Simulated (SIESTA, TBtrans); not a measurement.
## 13 atomic layers of CdS(001), S-terminated, between Au(100) leads (relaxed at zero bias, lead layers held): electron transport

A study of how the conductance of 13 atomic layers of CdS(001), S-terminated, between Au(100) leads (relaxed at zero bias, lead layers held) changes with the level of theory. The current runs along the third cell vector; the first and last atoms are layers of the leads.

Calculated with SIESTA 5.4.2 and TBtrans 5.4.2; PBE, numerical atomic orbitals (DZP), PseudoDojo norm-conserving files converted to PSML; other levels are named step by step, in the first sound run; inputs show where later runs differ.

**1. The structure**

The cell holds 39 atoms: 26 Au, 7 S and 6 Cd. Cell: a = 4.170 Å, b = 4.170 Å, c = 45.678 Å, α = 90.0°, β = 90.0°, γ = 90.0°. Regions: left electrode layer, 8 atoms (8 Au); scattering region, 23 atoms (10 Au, 7 S and 6 Cd); right electrode layer, 8 atoms (8 Au). The structure's axis is c.

**2. Relaxing the channel**

The cell was put together by a script, and a conductance hangs on how the channel binds, so the channel relaxes first, in a cell of fixed length. The input lists the atoms that are held; the electrode layers are among them, since they must match the electrode run.

Contents of RELAX.fdf:

```
SystemLabel RELAX
NumberOfAtoms 39
NumberOfSpecies 3
%block ChemicalSpeciesLabel
  1 79 Au
  2 16 S
  3 48 Cd
%endblock ChemicalSpeciesLabel
LatticeConstant 1.0 Ang
%block LatticeVectors
  4.170000 0.000000 0.000000
  0.000000 4.170000 0.000000
  0.000000 0.000000 45.677777
%endblock LatticeVectors
AtomicCoordinatesFormat Ang
%block AtomicCoordinatesAndAtomicSpecies
  0.000000 0.000000 1.042500 1
  2.085000 2.085000 1.042500 1
  2.085000 0.000000 3.127500 1
  0.000000 2.085000 3.127500 1
  0.000000 0.000000 5.212500 1
  2.085000 2.085000 5.212500 1
  2.085000 0.000000 7.297500 1
  0.000000 2.085000 7.297500 1
  0.000000 0.000000 9.382500 1
  2.085000 2.085000 9.382500 1
  2.085000 0.000000 11.467500 1
  0.000000 2.085000 11.467500 1
  0.000000 0.000000 12.828704 2
  2.085000 0.000000 14.323318 3
  2.085000 2.085000 15.817932 2
  0.000000 2.085000 17.312546 3
  0.000000 0.000000 18.807160 2
  2.085000 0.000000 20.301774 3
  2.085000 2.085000 21.796388 2
  0.000000 2.085000 23.291002 3
  0.000000 0.000000 24.785617 2
  2.085000 0.000000 26.280231 3
  2.085000 2.085000 27.774845 2
  0.000000 2.085000 29.269459 3
  0.000000 0.000000 30.764073 2
  2.085000 0.000000 32.125277 1
  0.000000 2.085000 32.125277 1
  0.000000 0.000000 34.210277 1
  2.085000 2.085000 34.210277 1
  2.085000 0.000000 36.295277 1
  0.000000 2.085000 36.295277 1
  0.000000 0.000000 38.380277 1
  2.085000 2.085000 38.380277 1
  2.085000 0.000000 40.465277 1
  0.000000 2.085000 40.465277 1
  0.000000 0.000000 42.550277 1
  2.085000 2.085000 42.550277 1
  2.085000 0.000000 44.635277 1
  0.000000 2.085000 44.635277 1
%endblock AtomicCoordinatesAndAtomicSpecies
XC.Functional GGA
XC.Authors PBE
PAO.BasisSize DZP
PAO.EnergyShift 0.01 Ry
PAO.SplitNorm 0.15
Mesh.Cutoff 200 Ry
ElectronicTemperature 1200 K
Spin non-polarized
MaxSCFIterations 100
SCF.MustConverge false
SCF.DM.Tolerance 0.001
SCF.H.Tolerance 0.01 eV
SCF.Mixer.Method Pulay
SCF.Mixer.Weight 0.1
SCF.Mixer.History 8
WriteMullikenPop 1
%block kgrid.MonkhorstPack
  3 0 0 0.0
  0 3 0 0.0
  0 0 1 0.0
%endblock kgrid.MonkhorstPack
MD.TypeOfRun Broyden
MD.Steps 14
MD.MaxForceTol 0.1 eV/Ang
MD.MaxDispl 0.15 Ang
Geometry.Must.Converge false
WriteForces true
WriteMDXmol true
%block Geometry.Constraints
  atom [1 -- 8]
  atom [32 -- 39]
%endblock Geometry.Constraints
```

Launch:

```console
$ OMP_NUM_THREADS=1 mpirun -n 4 siesta RELAX.fdf > relax.out
```

The program printed:

```text
[set-up: chosen lines alone; mixer, timer, moment and ruler lines and repeats of a warning are left out throughout]
                           *  WELCOME TO SIESTA  *
reinit: Reading from file RELAX.fdf
reinit: System Label: RELAX
Semicore shell(s) with  8 electrons included in the valence for Au
Semicore shell(s) with  8 electrons included in the valence for Cd
%block PAO.Basis                 # Define Basis set
# WARNING: This information might be incomplete!
Au                    5                    # Species label, number of l-shells
 n=5   0   1                         # n, l, Nzeta
   2.437
   1.000
 n=6   0   2                         # n, l, Nzeta
   6.130      4.444
   1.000      1.000
 n=5   1   1                         # n, l, Nzeta
   2.867
   1.000
 n=6   1   1                         # n, l, Nzeta
   6.130
   1.000
 n=5   2   2                         # n, l, Nzeta
   4.668      3.122
   1.000      1.000
S                     2                    # Species label, number of l-shells
 n=3   0   2                         # n, l, Nzeta
   4.449      3.085
   1.000      1.000
 n=3   1   2 P   1                   # n, l, Nzeta, Polarization, NzetaPol
   5.501      3.851
   1.000      1.000
Cd                    5                    # Species label, number of l-shells
 n=4   0   1                         # n, l, Nzeta
   2.393
   1.000
 n=5   0   2                         # n, l, Nzeta
   6.588      4.810
   1.000      1.000
 n=4   1   1                         # n, l, Nzeta
   2.689
   1.000
 n=5   1   1                         # n, l, Nzeta
   6.588
   1.000
 n=4   2   2                         # n, l, Nzeta
   3.960      2.575
   1.000      1.000
%endblock PAO.Basis
siesta: System type = bulk
initatomlists: Number of atoms, orbitals, and projectors:     39   699   884
redata: Spin configuration                          = none
redata: Mesh Cutoff                                 =   200.0000 Ry
redata: Max. number of SCF Iter                     =      100
Total number of electrons:   656.000000
siesta: k-grid: Number of k-points = 5
  [ 1 -- 8 ]
  [ 32 -- 39 ]
                        Begin Broyden opt. move =      0
Attempting to read DM from file... Failed...
InitMesh: MESH = 36 x 36 x 400 = 518400
InitMesh: Mesh cutoff (required, used) =   200.000   205.985 Ry
[...]
iscf     Eharris(eV)        E_KS(eV)     FreeEng(eV)     dDmax    Ef(eV) dHmax(eV)
   scf:    1  -132657.137403  -134569.247453  -134569.760728  1.774261  0.221464204.709579
   scf:    2   742945.945763   147879.897676   147879.536481 26.320811  1.164361**********
   scf:    3  -121491.877801  -135131.346209  -135131.772943 26.641174 -0.713352157.174516
   scf:    4  -135466.324894  -135469.003729  -135469.622524  0.471214 -0.558845 26.394907
   scf:    5  -135531.292722  -135518.774075  -135519.288291  0.512842 -1.280494 24.229991
   scf:    6  -135534.743438  -135528.451474  -135528.992698  0.155451 -1.407927 16.845166
   scf:    7  -135527.154342  -135528.966888  -135529.507654  0.038951 -1.423079 16.261433
   scf:    8  -135540.046575  -135537.479877  -135537.986908  0.204968 -1.714727  3.677717
   scf:    9  -135536.987301  -135537.780631  -135538.286212  0.067341 -1.798189  5.970464
   scf:   10  -135538.209522  -135538.115413  -135538.617312  0.035584 -1.841387  3.673887
   scf:   11  -135538.005608  -135538.133797  -135538.626510  0.035965 -1.931601  2.260871
   scf:   12  -135538.189526  -135538.175306  -135538.664617  0.012899 -1.981679  1.224253
[... 101 or more further cycles, with the geometry moves between them ...]
   scf:    2  1492325.317328   406253.807311   406252.841497 32.021577  3.399659**********
   scf:    3  -139262.521515  -135534.590625  -135535.059416 31.918004 -2.318573 18.247190
   scf:    4  -135535.392497  -135538.246633  -135538.721177  0.073121 -2.228955  7.489796
   scf:    5  -135539.063252  -135539.409341  -135539.884418  0.051844 -2.228343  3.113452
   scf:    6  -135539.446767  -135539.446199  -135539.921345  0.012497 -2.220466  2.916284
   scf:    7  -135539.494558  -135539.472923  -135539.947873  0.003105 -2.214878  2.643855
   scf:    8  -135539.575379  -135539.528954  -135540.004358  0.004306 -2.199797  1.945546
   scf:    9  -135539.612827  -135539.587055  -135540.063339  0.009040 -2.168904  0.577122
   scf:   10  -135539.592262  -135539.592070  -135540.068648  0.003128 -2.159237  0.044443
   scf:   11  -135539.592072  -135539.592085  -135540.068691  0.000337 -2.158756  0.036208
   scf:   12  -135539.592133  -135539.592113  -135540.068712  0.000219 -2.158469  0.013413
   scf:   13  -135539.592084  -135539.592099  -135540.068719  0.000184 -2.158291  0.009939
SCF Convergence by DM+H criterion
max |DM_out - DM_in|         :     0.0001838894
max |H_out - H_in|      (eV) :     0.0099388298
SCF cycle converged after 13 iterations
[...]
siesta: E_KS(eV) =          -135539.5921
[...]
Max    0.093846    constrained
[...]
outcoor: Relaxed atomic coordinates (Ang):
[...]
siesta: Final energy (eV):
siesta:  Band Struct. =  -21294.642189
siesta:       Kinetic =   40871.353270
siesta:       Hartree =  252833.355280
siesta:         Edftu =       0.000000
siesta:       Eso     =       0.000000
siesta:    Ext. field =       0.000000
siesta:         Exch. =  -21646.559678
siesta:         Corr. =   -1339.434241
siesta:     Bulk bias =       0.000000
siesta:   Exch.-corr. =  -22985.993919
siesta:  Ion-electron = -550584.136120
siesta:       Ion-ion =  144325.829390
siesta:       Ekinion =       0.000000
siesta: D3 dispersion =       0.000000
siesta:         Total = -135539.592099
siesta:         Fermi =      -2.158291
[...]
WARNING: BASIS_ENTHALPY and BASIS_HARRIS_ENTHALPY files are deprecated. They will be removed in future releases.
[...]
Job completed
Job completed
```

Elapsed: 3.9 min, on 4 MPI ranks of Intel Xeon 6975P-C (Granite Rapids), shared host; peak memory 1.1 GiB.

Step by step:

```
step  energy less that of the first step (eV)
   1                                   0.0000
   2                                  -0.3426
   3                                  -0.9859
   4                                  -1.0106
   5                                  -1.1196
   6                                  -1.1396
   7                                  -1.1786
   8                                  -1.1896
```

The atoms that moved most (Å):

```
atom     dx     dy      dz  length
Au27  0.000  0.000   0.266   0.266
Au11  0.000  0.000  -0.251   0.251
 S13  0.000  0.000   0.245   0.245
 S25  0.000  0.000  -0.238   0.238
Cd14  0.000  0.000   0.194   0.194
Cd24  0.000  0.000  -0.190   0.190
 S15  0.000  0.000   0.122   0.122
Au29  0.000  0.000   0.119   0.119
```

Final coordinates:

```xyz
39
Lattice="4.1700 0.0000 0.0000 0.0000 4.1700 0.0000 0.0000 0.0000 45.6778" Properties=species:S:1:pos:R:3 pbc="T T T"
Au    0.0000    0.0000    1.0425
Au    2.0850    2.0850    1.0425
Au    2.0850    0.0000    3.1275
Au    0.0000    2.0850    3.1275
Au    0.0000    0.0000    5.2125
Au    2.0850    2.0850    5.2125
Au    2.0850    0.0000    7.2975
Au    0.0000    2.0850    7.2975
Au    0.0000    0.0000    9.2980
Au    2.0850    2.0850    9.2977
Au    2.0850    0.0000   11.2163
Au    0.0000    2.0850   11.4308
S     0.0000    0.0000   13.0740
Cd    2.0850    0.0000   14.5173
S     2.0850    2.0850   15.9395
Cd    0.0000    2.0850   17.3815
S     0.0000    0.0000   18.8354
Cd    2.0850    0.0000   20.3136
S     2.0850    2.0850   21.7974
Cd    0.0000    2.0850   23.2825
S     0.0000    0.0000   24.7588
Cd    2.0850    0.0000   26.2137
S     2.0850    2.0850   27.6567
Cd    0.0000    2.0850   29.0794
S     0.0000    0.0000   30.5261
Au    2.0850    0.0000   32.1779
Au    0.0000    2.0850   32.3917
Au    0.0000    0.0000   34.3239
Au    2.0850    2.0850   34.3294
Au    2.0850    0.0000   36.3555
Au    0.0000    2.0850   36.3513
Au    0.0000    0.0000   38.3803
Au    2.0850    2.0850   38.3803
Au    2.0850    0.0000   40.4653
Au    0.0000    2.0850   40.4653
Au    0.0000    0.0000   42.5503
Au    2.0850    2.0850   42.5503
Au    2.0850    0.0000   44.6353
Au    0.0000    2.0850   44.6353
```

Numbers from this step:

```yaml
free_energy: -135540.0687 eV
fermi_energy: -2.158 eV
orbitals: 699
largest_force_component_on_a_free_atom: 0.09385 eV/Å
geometry_steps: 9
```

The path lists 8 of the run's 9 geometries; the energy of the last one is missing from the table. From the first geometry to the last the energy changes by -1.20 eV.

**3. Bulk run of the lead**

This step: PBE, numerical atomic orbitals (DZP), PseudoDojo norm-conserving files converted to PSML; periodic bulk run (SIESTA 5.4.2).

System of this step: principal layer of the lead. The cell holds 8 atoms: 8 Au. Its edges and angles: a = 4.170 Å, b = 4.170 Å, c = 8.340 Å, α = 90.0°, β = 90.0°, γ = 90.0°. The structure's axis is c.

First the electrode alone: a periodic run of one principal layer, saved for the self-energies. Its Fermi level is the reference for all that follows.

Contents of ELEC.fdf:

```
SystemLabel ELEC
NumberOfAtoms 8
NumberOfSpecies 3
%block ChemicalSpeciesLabel
  1 79 Au
  2 16 S
  3 48 Cd
%endblock ChemicalSpeciesLabel
LatticeConstant 1.0 Ang
%block LatticeVectors
  4.170000 0.000000 0.000000
  0.000000 4.170000 0.000000
  0.000000 0.000000 8.340000
%endblock LatticeVectors
AtomicCoordinatesFormat Ang
%block AtomicCoordinatesAndAtomicSpecies
  0.000000 0.000000 1.042500 1
  2.085000 2.085000 1.042500 1
  2.085000 0.000000 3.127500 1
  0.000000 2.085000 3.127500 1
  0.000000 0.000000 5.212500 1
  2.085000 2.085000 5.212500 1
  2.085000 0.000000 7.297500 1
  0.000000 2.085000 7.297500 1
%endblock AtomicCoordinatesAndAtomicSpecies
XC.Functional GGA
XC.Authors PBE
PAO.BasisSize DZP
PAO.EnergyShift 0.01 Ry
PAO.SplitNorm 0.15
Mesh.Cutoff 300 Ry
ElectronicTemperature 300 K
Spin non-polarized
MaxSCFIterations 200
SCF.MustConverge true
SCF.DM.Tolerance 0.0001
SCF.H.Tolerance 0.001 eV
SCF.Mixer.Method Pulay
SCF.Mixer.Weight 0.05
SCF.Mixer.History 10
WriteMullikenPop 1
%block kgrid.MonkhorstPack
  6 0 0 0.0
  0 6 0 0.0
  0 0 12 0.0
%endblock kgrid.MonkhorstPack
Diag.ParallelOverK true
TS.HS.Save true
TS.DE.Save true
```

Launch:

```console
$ OMP_NUM_THREADS=1 mpirun -n 4 siesta ELEC.fdf > periodic.lead.out
```

The program printed:

```text
[set-up: chosen lines alone; mixer, timer, moment and ruler lines and repeats of a warning are left out throughout]
                           *  WELCOME TO SIESTA  *
reinit: Reading from file ELEC.fdf
reinit: System Label: ELEC
Semicore shell(s) with  8 electrons included in the valence for Au
Semicore shell(s) with  8 electrons included in the valence for Cd
%block PAO.Basis                 # Define Basis set
# WARNING: This information might be incomplete!
Au                    5                    # Species label, number of l-shells
 n=5   0   1                         # n, l, Nzeta
   2.437
   1.000
 n=6   0   2                         # n, l, Nzeta
   6.130      4.444
   1.000      1.000
 n=5   1   1                         # n, l, Nzeta
   2.867
   1.000
 n=6   1   1                         # n, l, Nzeta
   6.130
   1.000
 n=5   2   2                         # n, l, Nzeta
   4.668      3.122
   1.000      1.000
S                     2                    # Species label, number of l-shells
 n=3   0   2                         # n, l, Nzeta
   4.449      3.085
   1.000      1.000
 n=3   1   2 P   1                   # n, l, Nzeta, Polarization, NzetaPol
   5.501      3.851
   1.000      1.000
Cd                    5                    # Species label, number of l-shells
 n=4   0   1                         # n, l, Nzeta
   2.393
   1.000
 n=5   0   2                         # n, l, Nzeta
   6.588      4.810
   1.000      1.000
 n=4   1   1                         # n, l, Nzeta
   2.689
   1.000
 n=5   1   1                         # n, l, Nzeta
   6.588
   1.000
 n=4   2   2                         # n, l, Nzeta
   3.960      2.575
   1.000      1.000
%endblock PAO.Basis
siesta: System type = bulk
initatomlists: Number of atoms, orbitals, and projectors:      8   152   200
redata: Spin configuration                          = none
redata: Mesh Cutoff                                 =   300.0000 Ry
redata: Max. number of SCF Iter                     =      200
Total number of electrons:   152.000000
siesta: k-grid: Number of k-points = 240
Attempting to read DM from file... Failed...
InitMesh: MESH = 48 x 48 x 90 = 207360
InitMesh: Mesh cutoff (required, used) =   300.000   321.851 Ry
[...]
iscf     Eharris(eV)        E_KS(eV)     FreeEng(eV)     dDmax    Ef(eV) dHmax(eV)
   scf:    1   -32185.910798   -32225.055074   -32225.065596  1.796731  0.693016 11.990292
   scf:    2   -32236.641173   -32230.953244   -32230.963551  0.103014  0.419524 10.613905
   scf:    3   -32260.927681   -32251.847213   -32251.854933  0.662901 -1.443272  0.136670
   scf:    4   -32251.781225   -32251.820534   -32251.828362  0.018868 -1.514937  0.263518
   scf:    5   -32251.868657   -32251.850413   -32251.858054  0.016492 -1.559256  0.049754
   scf:    6   -32251.846699   -32251.849534   -32251.857133  0.007368 -1.545263  0.079564
   scf:    7   -32251.851423   -32251.850924   -32251.858540  0.005021 -1.556453  0.006072
mix: Pulay -- inversion failed, > SVD [rank/size] 4 / 6
   scf:    8   -32251.850933   -32251.850932   -32251.858547  0.000454 -1.555685  0.001430
   scf:    9   -32251.850932   -32251.850932   -32251.858547  0.000003 -1.555665  0.001424
   scf:   10   -32251.850932   -32251.850932   -32251.858547  0.000007 -1.555657  0.001343
   scf:   11   -32251.850932   -32251.850932   -32251.858547  0.000006 -1.555649  0.001265
   scf:   12   -32251.850932   -32251.850932   -32251.858548  0.000097 -1.555519  0.000104
SCF Convergence by DM+H criterion
max |DM_out - DM_in|         :     0.0000974669
max |H_out - H_in|      (eV) :     0.0001039708
SCF cycle converged after 12 iterations
[...]
siesta: E_KS(eV) =           -32251.8509
[...]
Max    0.027535    constrained
[...]
siesta: Final energy (eV):
siesta:  Band Struct. =   -5007.516818
siesta:       Kinetic =    9241.665178
siesta:       Hartree =    5919.500859
siesta:         Edftu =       0.000000
siesta:       Eso     =       0.000000
siesta:    Ext. field =       0.000000
siesta:         Exch. =   -5336.336898
siesta:         Corr. =    -329.981047
siesta:     Bulk bias =       0.000000
siesta:   Exch.-corr. =   -5666.317945
siesta:  Ion-electron =  -22022.385210
siesta:       Ion-ion =  -19724.313814
siesta:       Ekinion =       0.000000
siesta: D3 dispersion =       0.000000
siesta:         Total =  -32251.850932
siesta:         Fermi =      -1.555519
[...]
WARNING: BASIS_ENTHALPY and BASIS_HARRIS_ENTHALPY files are deprecated. They will be removed in future releases.
[...]
Mulliken Atomic Populations:
Atom #   charge [q] valence [e]  Species
     1     0.000000   19.000000  Au
     2    -0.000000   19.000000  Au
     3     0.000000   19.000000  Au
     4    -0.000000   19.000000  Au
     5     0.000000   19.000000  Au
     6    -0.000000   19.000000  Au
     7     0.000000   19.000000  Au
     8    -0.000000   19.000000  Au
--------------------
 Total     0.000000
[...]
Job completed
Job completed
```

The job ended after 14 s (4 MPI ranks; peak memory 0.81 GiB).

This step gave:

```
free energy                                    : -32251.8585 eV
Fermi energy                                   : -1.556 eV
orbitals                                       : 152
largest coupling past the next principal layer : 0 eV
```

SIESTA lists orbital radii in bohr. The longest on the lead's atoms, 6.13 bohr, is 3.24 Å, so two such orbitals overlap up to 6.49 Å; the nearest atoms of layers two apart are 10.63 Å apart. The projectors of the pseudopotentials let the Hamiltonian reach a little farther than the overlap.

The open system couples each principal layer to its neighbours alone. The stored Hamiltonian has no element past the next layer.

[end of part 1 of 3]

[Logs are printed without paths, hosts, clocks, repeated set-up lines and the standing remarks that a program may print on its own settings, such as how far it seeks lower states.]

[Hosts, paths, dates, database ids (printed as entryN), source tags and the programs' standing remarks are cut or masked in the printed files.]

[The hand estimate by Mott's formula is printed only where it lies within 25 % of the full integral.]
